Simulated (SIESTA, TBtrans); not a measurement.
## Transport through 4 layers of Ni in Cu(111), on the host's in-plane sites (relaxed at zero bias, lead layers held)

Which level of theory is enough for the transmission of 4 layers of Ni in Cu(111), on the host's in-plane sites (relaxed at zero bias, lead layers held)? The current runs along the third cell vector; the first and last atoms are layers of the leads.

Main program and level: SIESTA 5.4.2 and TBtrans 5.4.2; PBE, numerical atomic orbitals (DZP), PseudoDojo norm-conserving files converted to PSML; other levels are named step by step, in the first sound run; inputs show where later runs differ.

In doubt: a PseudoDojo file used here is known to give poor structures and forces, which bears on pressures, cells, forces and phonons.

### 1. Starting point

The cell holds 18 atoms: 14 Cu and 4 Ni. Its edges and angles: a = 2.574 Å, b = 2.574 Å, c = 37.024 Å, α = 90.0°, β = 90.0°, γ = 60.0°. Regions: left electrode layer, 3 atoms (3 Cu); scattering region, 12 atoms (8 Cu and 4 Ni); right electrode layer, 3 atoms (3 Cu). The structure's axis is c.

### 2. Relaxation with the leads held

Contact distances set the coupling to the leads, so they are relaxed before any transport step; the lead layers are held so that they stay copies of the electrode cell.

File RELAX.fdf:

```
SystemLabel RELAX
NumberOfAtoms 18
NumberOfSpecies 2
%block ChemicalSpeciesLabel
  1 29 Cu
  2 28 Ni
%endblock ChemicalSpeciesLabel
LatticeConstant 1.0 Ang
%block LatticeVectors
  2.573869 0.000000 0.000000
  1.286934 2.229036 0.000000
  0.000000 0.000000 37.023712
%endblock LatticeVectors
AtomicCoordinatesFormat Ang
%block AtomicCoordinatesAndAtomicSpecies
  0.000000 0.000000 1.050777 1
  1.286934 0.743012 3.152332 1
  2.573869 1.486024 5.253887 1
  0.000000 0.000000 7.355442 1
  1.286934 0.743012 9.456997 1
  2.573869 1.486024 11.558552 1
  0.000000 0.000000 13.559573 2
  1.286934 0.743012 15.460058 2
  2.573869 1.486024 17.360544 2
  0.000000 0.000000 19.261030 2
  1.286934 0.743012 21.262050 1
  2.573869 1.486024 23.363605 1
  0.000000 0.000000 25.465160 1
  1.286934 0.743012 27.566715 1
  2.573869 1.486024 29.668270 1
  0.000000 0.000000 31.769825 1
  1.286934 0.743012 33.871380 1
  2.573869 1.486024 35.972935 1
%endblock AtomicCoordinatesAndAtomicSpecies
%block DM.InitSpin
  7 0.70
  8 0.70
  9 0.70
  10 0.70
%endblock DM.InitSpin
XC.Functional GGA
XC.Authors PBE
PAO.BasisSize DZP
PAO.EnergyShift 0.01 Ry
PAO.SplitNorm 0.15
Mesh.Cutoff 200 Ry
ElectronicTemperature 1200 K
Spin polarized
MaxSCFIterations 100
SCF.MustConverge false
SCF.DM.Tolerance 0.001
SCF.H.Tolerance 0.01 eV
SCF.Mixer.Method Pulay
SCF.Mixer.Weight 0.1
SCF.Mixer.History 8
WriteMullikenPop 1
%block kgrid.MonkhorstPack
  4 0 0 0.0
  0 4 0 0.0
  0 0 1 0.0
%endblock kgrid.MonkhorstPack
Diag.ParallelOverK true
MD.TypeOfRun Broyden
MD.Steps 14
MD.MaxForceTol 0.1 eV/Ang
MD.MaxDispl 0.15 Ang
Geometry.Must.Converge false
WriteForces true
WriteMDXmol true
%block Geometry.Constraints
  atom [1 -- 3]
  atom [16 -- 18]
%endblock Geometry.Constraints
```

Run with:

```console
OMP_NUM_THREADS=1 mpirun -n 4 siesta RELAX.fdf > relax.out
```

What it wrote:

```text
[set-up: chosen lines alone; mixer, timer, moment and ruler lines and repeats of a warning are left out throughout]
                           *  WELCOME TO SIESTA  *
reinit: Reading from file RELAX.fdf
reinit: System Label: RELAX
Semicore shell(s) with  8 electrons included in the valence for Cu
Semicore shell(s) with  8 electrons included in the valence for Ni
%block PAO.Basis                 # Define Basis set
# WARNING: This information might be incomplete!
Cu                    5                    # Species label, number of l-shells
 n=3   0   1                         # n, l, Nzeta
   2.152
   1.000
 n=4   0   2                         # n, l, Nzeta
   6.292      4.520
   1.000      1.000
 n=3   1   1                         # n, l, Nzeta
   2.384
   1.000
 n=4   1   1                         # n, l, Nzeta
   6.292
   1.000
 n=3   2   2                         # n, l, Nzeta
   4.057      2.474
   1.000      1.000
Ni                    5                    # Species label, number of l-shells
 n=3   0   1                         # n, l, Nzeta
   2.208
   1.000
 n=4   0   2                         # n, l, Nzeta
   6.167      4.453
   1.000      1.000
 n=3   1   1                         # n, l, Nzeta
   2.442
   1.000
 n=4   1   1                         # n, l, Nzeta
   6.167
   1.000
 n=3   2   2                         # n, l, Nzeta
   3.774      2.322
   1.000      1.000
%endblock PAO.Basis
siesta: System type = bulk
initatomlists: Number of atoms, orbitals, and projectors:     18   342   324
redata: Spin configuration                          = collinear
redata: Mesh Cutoff                                 =   200.0000 Ry
redata: Max. number of SCF Iter                     =      100
Total number of electrons:   338.000000
siesta: k-grid: Number of k-points = 11
  [ 1 -- 3 ]
  [ 16 -- 18 ]
                        Begin Broyden opt. move =      0
Attempting to read DM from file... Failed...
InitMesh: MESH = 20 x 20 x 320 = 128000
InitMesh: Mesh cutoff (required, used) =   200.000   206.463 Ry
[...]
iscf     Eharris(eV)        E_KS(eV)     FreeEng(eV)     dDmax    Ef(eV) dHmax(eV)
   scf:    1   -80314.178856   -87104.291630   -87105.352718  1.286829  3.407512675.826193
   scf:    2  1729742.371390   491670.902861   491670.659791 66.822660  3.511737**********
   scf:    3  -207685.494619   -56509.176085   -56509.613256 67.213009  6.229517**********
   scf:    4   -97399.276516   -89642.460731   -89643.126241  5.371447  1.272220316.971106
   scf:    5   -89615.028946   -90310.828421   -90311.378678  0.383250  0.655533118.464294
   scf:    6   -88891.118081   -89878.856639   -89879.389705  0.188316 -0.155083261.701453
   scf:    7   -90210.133328   -90295.019653   -90295.421037  0.107344 -0.525088155.323429
   scf:    8   -90517.769581   -90455.431476   -90455.876956  0.128622 -1.147689 49.358302
   scf:    9   -90470.185310   -90465.936289   -90466.375658  0.041575 -1.174892 31.091038
   scf:   10   -90406.407818   -90457.276137   -90457.684354  0.067590 -1.290138 50.935300
   scf:   11   -90465.372747   -90471.807762   -90472.222311  0.070340 -1.365039 11.708771
   scf:   12   -90472.894979   -90473.223682   -90473.639100  0.039623 -1.380325  2.037914
[... 244 or more further cycles, with the geometry moves between them ...]
   scf:    9   -90473.794180   -90465.315292   -90465.739600  0.009573 -1.541020 35.390486
   scf:   10   -90475.631057   -90473.028462   -90473.445967  0.014845 -1.510039  7.713190
   scf:   11   -90473.424948   -90473.380257   -90473.795031  0.005687 -1.503411  0.815327
   scf:   12   -90473.382072   -90473.381217   -90473.796022  0.000177 -1.503438  0.774451
   scf:   13   -90473.227462   -90473.340884   -90473.754781  0.002325 -1.498655  2.491483
   scf:   14   -90473.309386   -90473.375009   -90473.790233  0.002331 -1.503575  1.156848
   scf:   15   -90473.384496   -90473.386202   -90473.800991  0.001004 -1.501365  0.172922
   scf:   16   -90473.386062   -90473.386184   -90473.800982  0.000243 -1.501104  0.189840
   scf:   17   -90473.386273   -90473.386245   -90473.801103  0.000352 -1.500575  0.148475
   scf:   18   -90473.386150   -90473.386269   -90473.801261  0.000607 -1.499763  0.011827
   scf:   19   -90473.386235   -90473.386257   -90473.801259  0.000089 -1.499874  0.020859
   scf:   20   -90473.386258   -90473.386260   -90473.801264  0.000077 -1.499828  0.004597
SCF Convergence by DM+H criterion
max |DM_out - DM_in|         :     0.0000772444
max |H_out - H_in|      (eV) :     0.0045974597
SCF cycle converged after 20 iterations
[...]
siesta: E_KS(eV) =           -90473.3863
[...]
Max    0.082871    constrained
[...]
outcoor: Relaxed atomic coordinates (Ang):
[...]
siesta: Final energy (eV):
siesta:  Band Struct. =  -12475.154934
siesta:       Kinetic =   41735.487546
siesta:       Hartree =   26855.506114
siesta:         Edftu =       0.000000
siesta:       Eso     =       0.000000
siesta:    Ext. field =       0.000000
siesta:         Exch. =  -10644.302895
siesta:         Corr. =    -567.933373
siesta:     Bulk bias =       0.000000
siesta:   Exch.-corr. =  -11212.236268
siesta:  Ion-electron =  -96322.655577
siesta:       Ion-ion =  -51529.488074
siesta:       Ekinion =       0.000000
siesta: D3 dispersion =       0.000000
siesta:         Total =  -90473.386260
siesta:         Fermi =      -1.499828
[...]
WARNING: BASIS_ENTHALPY and BASIS_HARRIS_ENTHALPY files are deprecated. They will be removed in future releases.
[...]
Mulliken Atomic Populations:
Atom #   charge [q] valence [e]      Sz [e]  Species
     1    -0.000624   19.000624   -0.002781  Cu
     2     0.002548   18.997452   -0.001712  Cu
     3     0.000133   18.999867   -0.004986  Cu
     4    -0.000807   19.000807   -0.000427  Cu
     5     0.003807   18.996193    0.004023  Cu
     6    -0.119629   19.119629   -0.027845  Cu
     7     0.118050   17.881950    0.368054  Ni
     8    -0.003634   18.003634    0.580204  Ni
     9    -0.003721   18.003721    0.580154  Ni
    10     0.118125   17.881875    0.367503  Ni
    11    -0.119934   19.119934   -0.027780  Cu
    12     0.003544   18.996456    0.004117  Cu
    13     0.000511   18.999489   -0.000278  Cu
    14     0.000622   18.999378   -0.004938  Cu
    15     0.000052   18.999948   -0.001718  Cu
    16     0.000401   18.999599   -0.002772  Cu
    17     0.000339   18.999661   -0.002501  Cu
    18     0.000217   18.999783   -0.002503  Cu
-------------------------------------------
 Total     0.000000                1.823813
[...]
Job completed
Job completed
```

Wall time 7.6 min (4 MPI ranks of Arm Neoverse V1, shared host); peak memory 0.88 GiB.

The steps of the relaxation:

| step | energy less that of the first step (eV) |
| --- | --- |
| 1 | 0.0000 |
| 2 | -0.0070 |
| 3 | -0.0239 |
| 4 | -0.0553 |
| 5 | -0.0522 |
| 6 | -0.0660 |
| 7 | -0.0780 |
| 8 | -0.0834 |
| 9 | -0.0880 |
| 10 | -0.0910 |

The atoms that moved most (Å):

| atom | dx | dy | dz | length |
| --- | --- | --- | --- | --- |
| Cu6 | -0.001 | -0.001 | -0.154 | 0.154 |
| Cu11 | 0.001 | 0.001 | 0.152 | 0.152 |
| Ni7 | 0.000 | 0.000 | -0.120 | 0.120 |
| Ni10 | 0.000 | 0.000 | 0.119 | 0.119 |
| Cu12 | -0.001 | -0.001 | 0.095 | 0.095 |
| Cu5 | 0.001 | 0.001 | -0.093 | 0.093 |
| Cu13 | 0.000 | 0.000 | 0.044 | 0.044 |
| Ni9 | 0.000 | 0.000 | 0.035 | 0.035 |

Final coordinates:

```xyz
18
Lattice="2.5739 0.0000 0.0000 1.2869 2.2290 0.0000 0.0000 0.0000 37.0237" Properties=species:S:1:pos:R:3 pbc="T T T"
Cu    0.0000    0.0000    1.0508
Cu    1.2869    0.7430    3.1523
Cu    2.5739    1.4860    5.2539
Cu    0.0002    0.0001    7.3207
Cu    1.2881    0.7437    9.3638
Cu    2.5728    1.4854   11.4043
Ni   -0.0001   -0.0001   13.4395
Ni    1.2870    0.7430   15.4252
Ni    2.5738    1.4860   17.3958
Ni    0.0001    0.0001   19.3798
Cu    1.2881    0.7437   21.4141
Cu    2.5727    1.4853   23.4583
Cu   -0.0001    0.0000   25.5087
Cu    1.2882    0.7438   27.5861
Cu    2.5726    1.4853   29.6778
Cu    0.0000    0.0000   31.7698
Cu    1.2869    0.7430   33.8714
Cu    2.5739    1.4860   35.9729
```

This step gave:

```yaml
free_energy: -90473.8013 eV
fermi_energy: -1.500 eV
orbitals: 342
largest_force_component_on_a_free_atom: 0.08287 eV/Å
geometry_steps: 11
```

Mulliken moment by atom:

| atom | Mulliken moment (μB) |
| --- | --- |
| Cu1 | -0.003 |
| Cu2 | -0.002 |
| Cu3 | -0.005 |
| Cu4 | -0.001 |
| Cu5 | 0.004 |
| Cu6 | -0.028 |
| Ni7 | 0.368 |
| Ni8 | 0.580 |
| Ni9 | 0.580 |
| Ni10 | 0.368 |
| Cu11 | -0.028 |
| Cu12 | 0.004 |
| Cu13 | 0.000 |
| Cu14 | -0.005 |
| Cu15 | -0.002 |
| Cu16 | -0.003 |
| Cu17 | -0.002 |
| Cu18 | -0.002 |

The path lists 10 of the run's 11 geometries; the energy of the last one is missing from the table. From the first geometry to the last the energy changes by -0.0955 eV.

### 3. Bulk run of the lead

This step: PBE, numerical atomic orbitals (DZP), PseudoDojo norm-conserving files converted to PSML; periodic bulk run (SIESTA 5.4.2).

System of this step: principal layer of the lead. The cell holds 3 atoms: 3 Cu. Cell: a = 2.574 Å, b = 2.574 Å, c = 6.305 Å, α = 90.0°, β = 90.0°, γ = 60.0°. The structure's axis is c.

The half-infinite leads enter through self-energies, which come from the Hamiltonian of one bulk principal layer. This run also gives the lead's Fermi level, to which the junction is matched.

File ELEC.fdf:

```
SystemLabel ELEC
NumberOfAtoms 3
NumberOfSpecies 2
%block ChemicalSpeciesLabel
  1 29 Cu
  2 28 Ni
%endblock ChemicalSpeciesLabel
LatticeConstant 1.0 Ang
%block LatticeVectors
  2.573869 0.000000 0.000000
  1.286934 2.229036 0.000000
  0.000000 0.000000 6.304665
%endblock LatticeVectors
AtomicCoordinatesFormat Ang
%block AtomicCoordinatesAndAtomicSpecies
  0.000000 0.000000 1.050777 1
  1.286934 0.743012 3.152332 1
  2.573869 1.486024 5.253887 1
%endblock AtomicCoordinatesAndAtomicSpecies
%block DM.InitSpin
%endblock DM.InitSpin
XC.Functional GGA
XC.Authors PBE
PAO.BasisSize DZP
PAO.EnergyShift 0.01 Ry
PAO.SplitNorm 0.15
Mesh.Cutoff 300 Ry
ElectronicTemperature 300 K
Spin polarized
MaxSCFIterations 200
SCF.MustConverge true
SCF.DM.Tolerance 0.0001
SCF.H.Tolerance 0.001 eV
SCF.Mixer.Method Pulay
SCF.Mixer.Weight 0.05
SCF.Mixer.History 10
WriteMullikenPop 1
%block kgrid.MonkhorstPack
  10 0 0 0.0
  0 10 0 0.0
  0 0 16 0.0
%endblock kgrid.MonkhorstPack
Diag.ParallelOverK true
TS.HS.Save true
TS.DE.Save true
```

Run with:

```console
OMP_NUM_THREADS=1 mpirun -n 4 siesta ELEC.fdf > periodic.lead.out
```

What it wrote:

```text
[set-up: chosen lines alone; mixer, timer, moment and ruler lines and repeats of a warning are left out throughout]
                           *  WELCOME TO SIESTA  *
reinit: Reading from file ELEC.fdf
*** WARNING:  FDF module: fdf_read: block DM.InitSpin is empty...
reinit: System Label: ELEC
Semicore shell(s) with  8 electrons included in the valence for Cu
Semicore shell(s) with  8 electrons included in the valence for Ni
%block PAO.Basis                 # Define Basis set
# WARNING: This information might be incomplete!
Cu                    5                    # Species label, number of l-shells
 n=3   0   1                         # n, l, Nzeta
   2.152
   1.000
 n=4   0   2                         # n, l, Nzeta
   6.292      4.520
   1.000      1.000
 n=3   1   1                         # n, l, Nzeta
   2.384
   1.000
 n=4   1   1                         # n, l, Nzeta
   6.292
   1.000
 n=3   2   2                         # n, l, Nzeta
   4.057      2.474
   1.000      1.000
Ni                    5                    # Species label, number of l-shells
 n=3   0   1                         # n, l, Nzeta
   2.208
   1.000
 n=4   0   2                         # n, l, Nzeta
   6.167      4.453
   1.000      1.000
 n=3   1   1                         # n, l, Nzeta
   2.442
   1.000
 n=4   1   1                         # n, l, Nzeta
   6.167
   1.000
 n=3   2   2                         # n, l, Nzeta
   3.774      2.322
   1.000      1.000
%endblock PAO.Basis
siesta: System type = bulk
initatomlists: Number of atoms, orbitals, and projectors:      3    57    54
redata: Spin configuration                          = collinear
redata: Mesh Cutoff                                 =   300.0000 Ry
redata: Max. number of SCF Iter                     =      200
Total number of electrons:    57.000000
siesta: k-grid: Number of k-points = 860
Attempting to read DM from file... Failed...
InitMesh: MESH = 24 x 24 x 72 = 41472
InitMesh: Mesh cutoff (required, used) =   300.000   320.398 Ry
[...]
iscf     Eharris(eV)        E_KS(eV)     FreeEng(eV)     dDmax    Ef(eV) dHmax(eV)
   scf:    1   -15344.131937   -15433.377579   -15433.385290  0.926016  3.752233 26.736284
   scf:    2   -15457.492676   -15445.823510   -15445.830769  0.179267  2.918923 22.424273
   scf:    3   -15483.107431   -15474.978180   -15474.980257  0.620918 -0.849146  0.224823
   scf:    4   -15474.995008   -15474.990156   -15474.992374  0.011555 -0.817094  0.262112
   scf:    5   -15474.980132   -15474.987189   -15474.989606  0.035283 -0.986134  0.273293
   scf:    6   -15474.995264   -15474.992288   -15474.994626  0.008170 -0.992355  0.074581
   scf:    7   -15474.987157   -15474.990872   -15474.993134  0.004071 -1.040005  0.177979
   scf:    8   -15474.993247   -15474.992580   -15474.994893  0.002868 -1.014231  0.011071
mix: Pulay -- inversion failed, > SVD [rank/size] 4 / 7
   scf:    9   -15474.992582   -15474.992583   -15474.994900  0.000434 -1.014512  0.002954
   scf:   10   -15474.992583   -15474.992583   -15474.994900  0.000012 -1.014362  0.002208
   scf:   11   -15474.992583   -15474.992583   -15474.994900  0.000012 -1.014256  0.002043
   scf:   12   -15474.992583   -15474.992583   -15474.994900  0.000155 -1.012719  0.000623
   scf:   13   -15474.992583   -15474.992584   -15474.994899  0.000139 -1.013174  0.003967
   scf:   14   -15474.992583   -15474.992583   -15474.994900  0.000084 -1.012782  0.000613
SCF Convergence by DM+H criterion
max |DM_out - DM_in|         :     0.0000837441
max |H_out - H_in|      (eV) :     0.0006125273
SCF cycle converged after 14 iterations
[...]
siesta: E_KS(eV) =           -15474.9926
[...]
Max    0.000018    constrained
[...]
siesta: Final energy (eV):
siesta:  Band Struct. =   -2094.278772
siesta:       Kinetic =    7095.399719
siesta:       Hartree =    4651.621740
siesta:         Edftu =       0.000000
siesta:       Eso     =       0.000000
siesta:    Ext. field =       0.000000
siesta:         Exch. =   -1806.922400
siesta:         Corr. =     -95.827508
siesta:     Bulk bias =       0.000000
siesta:   Exch.-corr. =   -1902.749908
siesta:  Ion-electron =  -16525.359788
siesta:       Ion-ion =   -8793.904346
siesta:       Ekinion =       0.000000
siesta: D3 dispersion =       0.000000
siesta:         Total =  -15474.992583
siesta:         Fermi =      -1.012782
[...]
WARNING: BASIS_ENTHALPY and BASIS_HARRIS_ENTHALPY files are deprecated. They will be removed in future releases.
[...]
Mulliken Atomic Populations:
Atom #   charge [q] valence [e]      Sz [e]  Species
     1    -0.000000   19.000000    0.000000  Cu
     2     0.000000   19.000000    0.000000  Cu
     3    -0.000000   19.000000    0.000000  Cu
-------------------------------------------
 Total    -0.000000                0.000000
[...]
Job completed
Job completed
```

The job ended after 24 s (4 MPI ranks; peak memory 0.69 GiB).

Numbers from this step:

```
free energy                                    : -15474.9949 eV
Fermi energy                                   : -1.013 eV
orbitals                                       : 57
largest coupling past the next principal layer : 0 eV
```

The Mulliken moment vanishes on all atoms.

SIESTA lists orbital radii in bohr. The longest on the lead's atoms, 6.29 bohr, is 3.33 Å, so two such orbitals overlap up to 6.66 Å; the nearest atoms of layers two apart are 8.54 Å apart. The projectors of the pseudopotentials let the Hamiltonian reach a little farther than the overlap.

The open system couples each principal layer to its neighbours alone. The stored Hamiltonian has no element past the next layer.

(Continued in part 2 of 4.)

[Logs are printed without paths, hosts, clocks, repeated set-up lines and the standing remarks that a program may print on its own settings, such as how far it seeks lower states.]

[Hosts, paths, dates, database ids (printed as entryN), source tags and the programs' standing remarks are cut or masked in the printed files.]

[The hand estimate by Mott's formula is printed only where it lies within 25 % of the full integral.]
